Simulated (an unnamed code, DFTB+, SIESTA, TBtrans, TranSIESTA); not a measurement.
# Green-function transport: 1,3-propanediamine between two Au chains, part 2 of 4

Which level of theory is enough for the transmission of 1,3-propanediamine between two Au chains? The current runs along the third cell vector; the first and last atoms are layers of the leads.

SIESTA 5.4.2, TranSIESTA 5.4.2, TBtrans 5.4.2, the unnamed code and DFTB+ 25.1; PBE, numerical atomic orbitals (DZP), PseudoDojo norm-conserving files converted to PSML; other levels are named step by step (the session's first sound run).

So far. Step 2 (Bulk run of the lead): SIESTA lists orbital radii in bohr. The longest on the lead's atoms, 6.13 bohr, is 3.24 Å, so two such orbitals overlap up to 6.49 Å; the nearest atoms of layers two apart are 10.40 Å apart. The projectors of the pseudopotentials let the Hamiltonian reach a little farther than the overlap.

## Step 3: Self-consistent junction, 0 V, case PBE, DZP

This step: PBE, numerical atomic orbitals (DZP), PseudoDojo norm-conserving files converted to PSML; open system by non-equilibrium Green functions (TranSIESTA 5.4.2).

The scattering region is made self-consistent with the leads attached; the density comes from a contour in the complex plane, and the charge is free to flow in or out.

DEV.fdf reads:

```
SystemLabel DEV
NumberOfAtoms 25
NumberOfSpecies 4
%block ChemicalSpeciesLabel
  1 79 Au
  2 1 H
  3 7 N
  4 6 C
%endblock ChemicalSpeciesLabel
LatticeConstant 1.0 Ang
%block LatticeVectors
  9.466413 0.000000 0.000000
  0.000000 9.000000 0.000000
  0.000000 0.000000 32.036877
%endblock LatticeVectors
AtomicCoordinatesFormat Ang
%block AtomicCoordinatesAndAtomicSpecies
  4.733207 4.500000 1.300000 1
  4.733207 4.500000 3.900000 1
  4.733207 4.500000 6.500000 1
  4.733207 4.500000 9.100000 1
  4.733207 4.500000 11.700000 1
  3.338071 3.685817 13.550637 2
  3.338067 5.314173 13.550640 2
  3.951644 4.499997 13.551826 3
  5.419219 3.617738 14.747243 2
  5.419215 5.382258 14.747245 2
  4.770064 4.499996 14.760023 4
  3.250003 3.616951 16.018438 2
  3.250000 5.383034 16.018438 2
  3.902105 4.499994 16.018438 4
  4.770065 4.499995 17.276853 4
  5.419217 5.382256 17.289631 2
  5.419218 3.617736 17.289634 2
  3.951644 4.499997 18.485051 3
  3.338069 5.314175 18.486237 2
  3.338069 3.685819 18.486240 2
  4.733207 4.500000 20.336877 1
  4.733207 4.500000 22.936877 1
  4.733207 4.500000 25.536877 1
  4.733207 4.500000 28.136877 1
  4.733207 4.500000 30.736877 1
%endblock AtomicCoordinatesAndAtomicSpecies
XC.Functional GGA
XC.Authors PBE
PAO.BasisSize DZP
PAO.EnergyShift 0.01 Ry
PAO.SplitNorm 0.15
Mesh.Cutoff 300 Ry
ElectronicTemperature 300 K
Spin non-polarized
MaxSCFIterations 200
SCF.MustConverge true
SCF.DM.Tolerance 0.002
SCF.H.Tolerance 0.03 eV
TS.SCF.DM.Tolerance 0.0001
TS.SCF.H.Tolerance 2.205e-04 Ry
SCF.Mixer.Method Pulay
SCF.Mixer.Weight 0.1
SCF.Mixer.History 10
WriteMullikenPop 1
%block kgrid.MonkhorstPack
  1 0 0 0.0
  0 1 0 0.0
  0 0 5 0.0
%endblock kgrid.MonkhorstPack
%block TS.Elecs
  Left
  Right
%endblock TS.Elecs
%block TS.Elec.Left
  HS ELEC.TSHS
  chemical-potential Left
  semi-inf-direction -A3
  electrode-position 1
  bulk true
  Eta 0.0001 eV
  Out-of-core true
  tbt.Out-of-core false
%endblock TS.Elec.Left
%block TS.Elec.Right
  HS ELEC.TSHS
  chemical-potential Right
  semi-inf-direction +A3
  electrode-position end -1
  bulk true
  Eta 0.0001 eV
  Out-of-core true
  tbt.Out-of-core false
%endblock TS.Elec.Right
%block TS.ChemPots
  Left
  Right
%endblock TS.ChemPots
%block TS.ChemPot.Left
  mu V/2
  contour.eq
    begin
      C-Left
      T-Left
    end
%endblock TS.ChemPot.Left
%block TS.Contour.C-Left
  part circle
  from -130.0 eV + V/2 to -10 kT + V/2
  points 40
  method g-legendre
%endblock TS.Contour.C-Left
%block TS.Contour.T-Left
  part tail
  from prev to inf
  points 10
  method g-fermi
%endblock TS.Contour.T-Left
%block TS.ChemPot.Right
  mu -V/2
  contour.eq
    begin
      C-Right
      T-Right
    end
%endblock TS.ChemPot.Right
%block TS.Contour.C-Right
  part circle
  from -130.0 eV - V/2 to -10 kT - V/2
  points 40
  method g-legendre
%endblock TS.Contour.C-Right
%block TS.Contour.T-Right
  part tail
  from prev to inf
  points 10
  method g-fermi
%endblock TS.Contour.T-Right
TS.Elecs.Neglect.Principal true
TS.Contours.Eq.Pole 2.5 eV
%block TS.Contours.nEq
  neq
%endblock TS.Contours.nEq
%block TS.Contour.nEq.neq
  part line
  from -|V|/2 - 5 kT to |V|/2 + 5 kT
  delta 0.02 eV
  method mid-rule
%endblock TS.Contour.nEq.neq
Diag.ParallelOverK true
SaveElectrostaticPotential true
DM.UseSaveDM true
SolutionMethod transiesta
TS.Voltage 0 eV
TS.SCF.dQ.Converge false
TS.Contours.nEq.Eta 0.005 eV
```

Launch:

```console
> OMP_NUM_THREADS=1 siesta DEV.fdf > dzp.scf0.out
```

Log:

```text
[set-up: chosen lines alone; mixer, timer, moment and ruler lines and repeats of a warning are left out throughout]
                           *  WELCOME TO SIESTA  *
reinit: Reading from file DEV.fdf
reinit: System Label: DEV
Semicore shell(s) with  8 electrons included in the valence for Au
# WARNING: This information might be incomplete!
siesta: System type = chain
initatomlists: Number of atoms, orbitals, and projectors:     25   305   340
redata: Spin configuration                          = none
redata: Mesh Cutoff                                 =   300.0000 Ry
redata: Max. number of SCF Iter                     =      200
Total number of electrons:   222.000000
siesta: k-grid: Number of k-points = 3
ts: Voltage                                         =    0.0000 Volts
ts: Electronic temperature                          =  300.000000 K
ts: Solution method                                 =    BTD
ts:           >> Electrodes <<
ts: >> Left
ts:   Semi-infinite direction for electrode         = negative wrt. E3
ts:   Chemical shift                                =    0.000000 eV
ts:   Electronic temperature                        =  300.000000 K
ts:   Bulk H, S in electrode region                 =    T
ts: >> Right
ts:   Semi-infinite direction for electrode         = positive wrt. E3
ts:   Chemical shift                                =    0.000000 eV
ts:   Electronic temperature                        =  300.000000 K
ts:   Bulk H, S in electrode region                 =    T
ts:            >> Residual contour <<
ts:    Number of poles                              =   16
ts:          >> Equilibrium contour <<
 Left principal cell is perfect!
 Right principal cell is perfect!
Attempting to read DM, EDM from TSDE file... Failed...
Attempting to read DM from file... Failed...
transiesta: Initialization run using siesta
InitMesh: MESH = 100 x 96 x 360 = 3456000
InitMesh: Mesh cutoff (required, used) =   300.000   308.412 Ry
[...]
iscf     Eharris(eV)        E_KS(eV)     FreeEng(eV)     dDmax    Ef(eV) dHmax(eV)
   scf:    1   -41338.702273   -41445.611895   -41445.644666  2.906190 -1.156531 21.181608
   scf:    2   -41485.626872   -41473.424807   -41473.495531  0.619607 -2.227145 25.461343
   scf:    3   -41488.574297   -41481.838503   -41481.909679  0.137844 -2.548080 18.243423
   scf:    4   -41513.069293   -41503.234953   -41503.243776  1.384090 -4.736551  6.178656
   scf:    5   -41504.751837   -41504.181511   -41504.183387  0.183546 -5.073176  2.432435
   scf:    6   -41504.492494   -41504.372198   -41504.376113  0.070828 -5.150058  0.833762
   scf:    7   -41504.411199   -41504.405140   -41504.419146  0.049730 -5.097888  0.454883
   scf:    8   -41504.432104   -41504.424045   -41504.434619  0.028584 -5.147822  0.090111
   scf:    9   -41504.423412   -41504.424021   -41504.436806  0.010003 -5.136403  0.070577
   scf:   10   -41504.423621   -41504.423881   -41504.437529  0.004717 -5.134103  0.037396
   scf:   11   -41504.424036   -41504.423986   -41504.437771  0.001310 -5.137342  0.017654
SCF Convergence by DM+H criterion
max |DM_out - DM_in|         :     0.0013104081
max |H_out - H_in|      (eV) :     0.0176538614
SCF cycle converged after 11 iterations
[...]
*  WELCOME TO TRANSIESTA  *
[...]
transiesta: Charge distribution, target =    222.00000
Total charge                  [Q]  :    222.00000
Device                        [D]  :    107.51065
Left                          [E1] :    56.62712
Left                 / device [C1] :     0.38682
Right                         [E2] :    56.62801
Right                / device [C2] :     0.38677
Other                         [O]  :      0.46063
Excess charge                [dQ]  : -5.96856E-13
ts-q:         D        E1        C1        E2        C2         dQ
ts-q:   107.664    56.627     0.412    56.628     0.412  0.203E+00
[...]
iscf     Eharris(eV)        E_KS(eV)     FreeEng(eV)     dDmax    Ef(eV) dHmax(eV)
ts-scf:    1   -48907.380724   -48905.144423   -48905.144423  0.059579 -5.137342  0.849568
ts-q:   107.575    56.627     0.407    56.628     0.407  0.106E+00
ts-scf:    2   -48903.714287   -48904.484984   -48904.484984  0.020979 -5.137342  0.324422
ts-q:   107.538    56.627     0.403    56.628     0.403  0.597E-01
ts-scf:    3   -48903.649068   -48904.092755   -48904.092755  0.013638 -5.137342  0.130235
ts-q:   107.538    56.627     0.399    56.628     0.399  0.522E-01
ts-scf:    4   -48903.736491   -48903.918830   -48903.918830  0.005086 -5.137342  0.051406
ts-q:   107.528    56.627     0.397    56.628     0.397  0.383E-01
ts-scf:    5   -48903.611804   -48903.772885   -48903.772885  0.003366 -5.137342  0.060768
ts-q:   107.538    56.627     0.397    56.628     0.397  0.476E-01
ts-scf:    6   -48903.862434   -48903.812827   -48903.812827  0.003624 -5.137342  0.028226
ts-q:   107.538    56.627     0.397    56.628     0.397  0.475E-01
ts-scf:    7   -48903.810002   -48903.811443   -48903.811443  0.000165 -5.137342  0.026618
ts-q:   107.535    56.627     0.397    56.628     0.397  0.442E-01
ts-scf:    8   -48903.775263   -48903.795137   -48903.795137  0.001090 -5.137342  0.009675
ts-q:   107.536    56.627     0.397    56.628     0.397  0.451E-01
ts-scf:    9   -48903.801435   -48903.797831   -48903.797831  0.000445 -5.137342  0.003400
ts-q:   107.536    56.627     0.397    56.628     0.397  0.455E-01
ts-scf:   10   -48903.805567   -48903.801450   -48903.801450  0.000206 -5.137342  0.001090
ts-q:   107.536    56.627     0.397    56.628     0.397  0.455E-01
ts-scf:   11   -48903.798458   -48903.799991   -48903.799991  0.000088 -5.137342  0.000449
SCF Convergence by DM+H criterion
max |DM_out - DM_in|         :     0.0000882444
max |H_out - H_in|      (eV) :     0.0004488095
     Q(TS) - Q(dev)          :     0.0454585017
SCF cycle converged after 11 iterations
[...]
siesta: E_KS(eV) =           -41505.1833
[...]
Max    2.664789    constrained
[...]
Max    2.664789    constrained
[...]
transiesta: Charge distribution, target =    222.00000
Total charge                  [Q]  :    222.04546
Device                        [D]  :    107.53641
Left                          [E1] :    56.62712
Left                 / device [C1] :     0.39676
Right                         [E2] :    56.62801
Right                / device [C2] :     0.39653
Other                         [O]  :      0.46063
Excess charge                [dQ]  :  4.54585E-02
[...]
siesta: Final energy (eV):
siesta:  Band Struct. =   -7009.453822
siesta:       Kinetic =   12531.553746
siesta:       Hartree =   31240.008497
siesta:         Edftu =       0.000000
siesta:       Eso     =       0.000000
siesta:    Ext. field =       0.000000
siesta:         Exch. =   -7092.109872
siesta:         Corr. =    -436.954903
siesta:     Bulk bias =       0.000000
siesta:   Exch.-corr. =   -7529.064775
siesta:  Ion-electron =  -76431.519262
siesta:       Ion-ion =   -1316.161536
siesta:       Ekinion =       0.000000
siesta: D3 dispersion =       0.000000
siesta:         Total =  -41505.183331
ts:         E-dN  =       0.000000
ts:     Band Stru =   -3156.463003
ts:       Kinetic =    5536.884507
ts:      Ion-elec =  -76835.466683
ts:         Total =  -48903.799991
siesta:         Fermi =      -5.137342
siesta: Atomic forces (eV/Ang):
siesta:      1   -0.058526   -0.000000   -0.225454
siesta:      2    0.053418    0.000000    0.304636
siesta:      3    0.118699    0.000000    0.160633
siesta:      4   -0.008806   -0.000000    0.176228
siesta:      5    0.633275    0.000004   -2.664789
siesta:      6   -0.511588   -0.646683    0.015220
siesta:      7   -0.511609    0.646708    0.015225
siesta:      8   -0.126828   -0.000040    0.898719
siesta:      9    0.456863   -0.553678   -0.131949
siesta:     10    0.456851    0.553654   -0.131944
siesta:     11   -0.496376    0.000037    0.544778
siesta:     12   -0.459876   -0.601687   -0.000000
siesta:     13   -0.459889    0.601704    0.000004
siesta:     14    0.910438   -0.000028    0.000001
siesta:     15   -0.496421    0.000037   -0.544711
siesta:     16    0.456856    0.553661    0.131947
siesta:     17    0.456872   -0.553690    0.131946
siesta:     18   -0.126784   -0.000002   -0.898716
siesta:     19   -0.511601    0.646707   -0.015208
siesta:     20   -0.511600   -0.646708   -0.015206
siesta:     21    0.633288    0.000002    2.664765
siesta:     22   -0.008824   -0.000000   -0.177399
siesta:     23    0.118747    0.000001   -0.161120
siesta:     24    0.053319    0.000000   -0.303689
siesta:     25   -0.058532   -0.000000    0.226085
siesta: ----------------------------------------
siesta:    Tot    0.001365   -0.000001   -0.000002
[...]
WARNING: BASIS_ENTHALPY and BASIS_HARRIS_ENTHALPY files are deprecated. They will be removed in future releases.
[...]
Mulliken Atomic Populations:
Atom #   charge [q] valence [e]  Species
     1    -0.012929   19.012929  Au
     2    -0.026104   19.026104  Au
     3    -0.016786   19.016786  Au
     4    -0.176813   19.176813  Au
     5     0.022768   18.977232  Au
     6    -0.086386    1.086386  H
     7    -0.086386    1.086386  H
     8     0.298105    4.701895  N
     9    -0.153930    1.153930  H
    10    -0.153930    1.153930  H
    11     0.356183    3.643817  C
    12    -0.181281    1.181281  H
    13    -0.181281    1.181281  H
    14     0.389969    3.610031  C
    15     0.356184    3.643816  C
    16    -0.153930    1.153930  H
    17    -0.153930    1.153930  H
    18     0.298104    4.701896  N
    19    -0.086384    1.086384  H
    20    -0.086384    1.086384  H
    21     0.022803   18.977197  Au
    22    -0.176533   19.176533  Au
    23    -0.017244   19.017244  Au
    24    -0.026113   19.026113  Au
    25    -0.013233   19.013233  Au
--------------------
 Total    -0.045459
[...]
dhscf: Vacuum level (max, mean) =    0.100866   -0.867699 eV
[...]
InitMesh               1       0.032       0.032     0.06
[...]
Job completed
Job completed
```

Numbers from this step:

| Property | Result |
| --- | --- |
| orbitals | 305 |
| excess charge of the open region | 0.0455 e |

The open region is not held to a fixed charge; it ends 0.045 electron over neutrality, which can shift levels. The largest force on an atom between the electrode layers and over 3 Å from them is 2.7 eV/Å, so this geometry lies well off its minimum at this level.

## Step 4: T(E) at 0 V, case PBE, DZP

This step: PBE, numerical atomic orbitals (DZP), PseudoDojo norm-conserving files converted to PSML; open system by non-equilibrium Green functions (TBtrans 5.4.2).

T(E) comes from the Green function of the saved Hamiltonian with both leads attached, energy by energy.

TBT.fdf reads:

```
TS.Voltage 0 eV
%block TBT.k
  1 0 0 0.0
  0 1 0 0.0
  0 0 1 0.0
%endblock TBT.k
%block TBT.Contour.line
  from -2.0125 eV to 2.0125 eV
  delta 0.025 eV
  method mid-rule
%endblock TBT.Contour.line
TBT.T.Bulk true
TBT.DOS.Gf true
TBT.T.Eig 3
TBT.Elecs.Eta 0.0001 eV
TBT.DOS.A true
TBT.Current.Orb true
%include DEV.fdf
```

Launch:

```console
> OMP_NUM_THREADS=1 tbtrans TBT.fdf > dzp.tbt0.out
```

Log:

```text
[set-up: chosen lines alone; mixer, timer, moment and ruler lines and repeats of a warning are left out throughout]
                           *  WELCOME TO TBtrans  *
reinit: Reading from file TBT.fdf
reinit: System Label: DEV
tbt: Number of transport k-points = 1
tbt: Electronic temperature (reference)             =  300.0000 K
tbt: No applied bias
tbt:           >> Electrodes <<
tbt: >> Left
tbt:   Chemical shift                               =    0.000000 eV
tbt:   Electronic temperature                       =  300.000000 K
tbt:   Electrode self-energy imaginary Eta          =  0.1000E-03 eV
tbt: >> Right
tbt:   Chemical shift                               =    0.000000 eV
tbt:   Electronic temperature                       =  300.000000 K
tbt:   Electrode self-energy imaginary Eta          =  0.1000E-03 eV
ts:              >> TBtrans contour <<
 Left principal cell is perfect!
 Right principal cell is perfect!
Region (19): [A]-device
  [ 4 -- 22 ]
  [ 1 -- 3 ]
  [ 4 -- 5 ]
  [ 23 -- 25 ]
  [ 21 -- 22 ]
Region (4): [TRI] device region
tbt: Estimated file size of DEV.TBT.nc: 14.528 MB
[...]
Currents (ensure entire Fermi function window):
Left -> Right, V [V] / I [A]:  0.00000     V /  0.00000     A
Left -> Right, V [V] / P [W]:  0.00000     V /  0.00000     W
```

This step gave:

* transmission at the Fermi level: 0.01843
* open channels of the lead: 0.9996
* conductance: 0.01852 G₀
* thermopower: 10.13 μV/K

One spin. Table of transmission by energy, zero at the Fermi level:

energy (eV), transmission and a bar:
```
   -2.000     0.0051 ####
   -1.900     0.0056 #####
   -1.800     0.0067 ######
   -1.700     0.0078 #######
   -1.600     0.0089 ########
   -1.500     0.0099 #########
   -1.400     0.0109 ###########
   -1.300     0.0122 ############
   -1.200     0.0140 ##############
   -1.100     0.0174 #################
   -1.025     0.0292 ##############################
   -1.000     0.0287 #############################
   -0.900     0.0239 ########################
   -0.800     0.0215 ######################
   -0.700     0.0200 ####################
   -0.600     0.0190 ###################
   -0.500     0.0182 ##################
   -0.400     0.0177 ##################
   -0.300     0.0172 #################
   -0.200     0.0168 #################
   -0.100     0.0193 ###################
   -0.050     0.0204 #####################
    0.000     0.0184 ###################
    0.100     0.0156 ################
    0.200     0.0135 #############
    0.300     0.0118 ############
    0.400     0.0104 ##########
    0.500     0.0092 #########
    0.600     0.0082 ########
    0.700     0.0073 #######
    0.800     0.0065 ######
    0.900     0.0058 #####
    1.000     0.0052 #####
    1.100     0.0047 ####
    1.200     0.0042 ###
    1.300     0.0037 ###
    1.400     0.0032 ##
    1.500     0.0028 ##
    1.600     0.0024 ##
    1.700     0.0020 #
    1.800     0.0017 #
    1.900     0.0013 
    2.000     0.0010
```

Mulliken DOS an atom, one spin over height of the atomic layer and energy from the Fermi level.

log10 of the mean of each cell in states/eV. Values, 12 rows by 9 columns:
```
-1.2 -1.1 -2.0 -2.6 -2.8 -2.6 -2.0 -1.1 -1.2
-1.3 -1.1 -2.1 -2.7 -3.0 -2.7 -2.1 -1.1 -1.3
-1.3 -1.0 -2.1 -2.8 -3.0 -2.8 -2.1 -1.0 -1.3
-1.4 -1.0 -2.1 -2.8 -3.0 -2.8 -2.1 -1.0 -1.4
-1.3 -0.9 -2.0 -2.8 -3.0 -2.8 -2.0 -0.9 -1.4
-1.0 -0.9 -2.0 -2.8 -2.9 -2.8 -2.0 -0.9 -1.0
 0.1 -0.7 -2.0 -2.7 -2.8 -2.7 -2.0 -0.7  0.1
 0.3 -0.6 -2.0 -2.7 -2.8 -2.7 -2.0 -0.6  0.3
 0.8 -0.5 -1.9 -2.6 -2.7 -2.6 -1.9 -0.5  0.8
 0.3 -0.5 -2.0 -2.7 -2.8 -2.7 -2.0 -0.5  0.3
-0.1 -0.4 -2.2 -2.7 -2.9 -2.7 -2.2 -0.4 -0.1
-0.2 -0.2 -2.2 -2.7 -2.9 -2.7 -2.2 -0.2 -0.2
```
Columns: height of the atomic layer (Å) from 9.1 to 22.9 (not evenly spaced); rows upwards: energy from the Fermi level (eV) from -2 to 2.

One spin. Table of open channels of the lead by energy, zero at the Fermi level:

```tsv
energy (eV)	open channels of the lead
-2.000	3.00
-1.900	3.00
-1.800	3.00
-1.700	3.00
-1.600	3.00
-1.500	3.00
-1.400	3.00
-1.300	3.00
-1.200	3.00
-1.100	4.99
-1.000	5.99
-0.900	5.99
-0.800	5.99
-0.700	4.00
-0.600	4.00
-0.500	4.00
-0.400	4.00
-0.300	4.00
-0.200	4.00
-0.100	3.00
0.000	1.000
0.100	1.000
0.200	1.000
0.300	1.000
0.400	1.000
0.500	1.000
0.600	1.000
0.700	1.000
0.800	1.000
0.900	1.000
1.000	1.000
1.100	1.000
1.200	1.000
1.300	1.000
1.400	1.000
1.500	1.000
1.600	1.000
1.700	1.000
1.800	1.000
1.900	1.000
2.000	1.000
```

Table of eigenchannel transmission by energy, zero at the Fermi level:

```tsv
energy (eV)	channel 1	channel 2	channel 3
-2.000	0.00503	2.3e-5	8.6e-6
-1.900	0.00555	8.5e-6	3.1e-6
-1.800	0.00663	1.9e-5	8.4e-6
-1.700	0.00775	2.8e-5	8.4e-6
-1.600	0.00881	3.2e-5	8.3e-6
-1.500	0.00984	3.4e-5	8.3e-6
-1.400	0.0109	3.4e-5	8.3e-6
-1.300	0.0122	3.3e-5	8.2e-6
-1.200	0.0139	3.2e-5	8.2e-6
-1.100	0.0174	2.8e-5	8.2e-6
-1.000	0.0286	2.3e-5	8.1e-6
-0.900	0.0239	2.7e-5	7.9e-6
-0.800	0.0215	2.9e-5	7.7e-6
-0.700	0.0199	3.0e-5	7.6e-6
-0.600	0.0189	3.0e-5	7.1e-6
-0.500	0.0182	2.9e-5	6.6e-6
-0.400	0.0176	2.7e-5	5.8e-6
-0.300	0.0172	2.3e-5	4.7e-6
-0.200	0.0168	1.8e-5	3.4e-6
-0.100	0.0193	9.7e-6	1.7e-6
0.000	0.0184	1.0e-11	1.2e-12
0.100	0.0156	4.1e-13	3.8e-14
0.200	0.0135	1.1e-13	9.0e-15
0.300	0.0118	4.8e-14	3.4e-15
0.400	0.0104	2.6e-14	1.6e-15
0.500	0.00920	1.6e-14	8.6e-16
0.600	0.00818	1.1e-14	5.2e-16
0.700	0.00730	8.0e-15	3.4e-16
0.800	0.00653	6.3e-15	2.3e-16
0.900	0.00585	5.3e-15	1.7e-16
1.000	0.00524	4.7e-15	1.3e-16
1.100	0.00468	4.4e-15	1.1e-16
1.200	0.00417	4.3e-15	9.0e-17
1.300	0.00370	4.4e-15	7.7e-17
1.400	0.00325	4.8e-15	6.8e-17
1.500	0.00283	5.4e-15	6.3e-17
1.600	0.00243	6.4e-15	5.9e-17
1.700	0.00204	8.1e-15	5.6e-17
1.800	0.00167	1.1e-14	5.6e-17
1.900	0.00132	1.6e-14	5.6e-17
2.000	9.8e-4	2.5e-14	5.9e-17
```

The conductance is 0.0185 G0. The thermopower is positive, since T(E) falls through the Fermi level. By hand: With G0 = 2e²/h = 77.48 µS, G = 0.0185 × 77.48 µS = 1.44 µS, a resistance of 697 kΩ.

(Continued in part 3 of 4.)

[Logs are printed without paths, hosts, clocks, repeated set-up lines and the standing remarks that a program may print on its own settings, such as how far it seeks lower states.]

[Hosts, paths, dates, database ids (printed as entryN), source tags and the programs' standing remarks are cut or masked in the printed files.]

[The hand estimate by Mott's formula is printed only where it lies within 25 % of the full integral.]
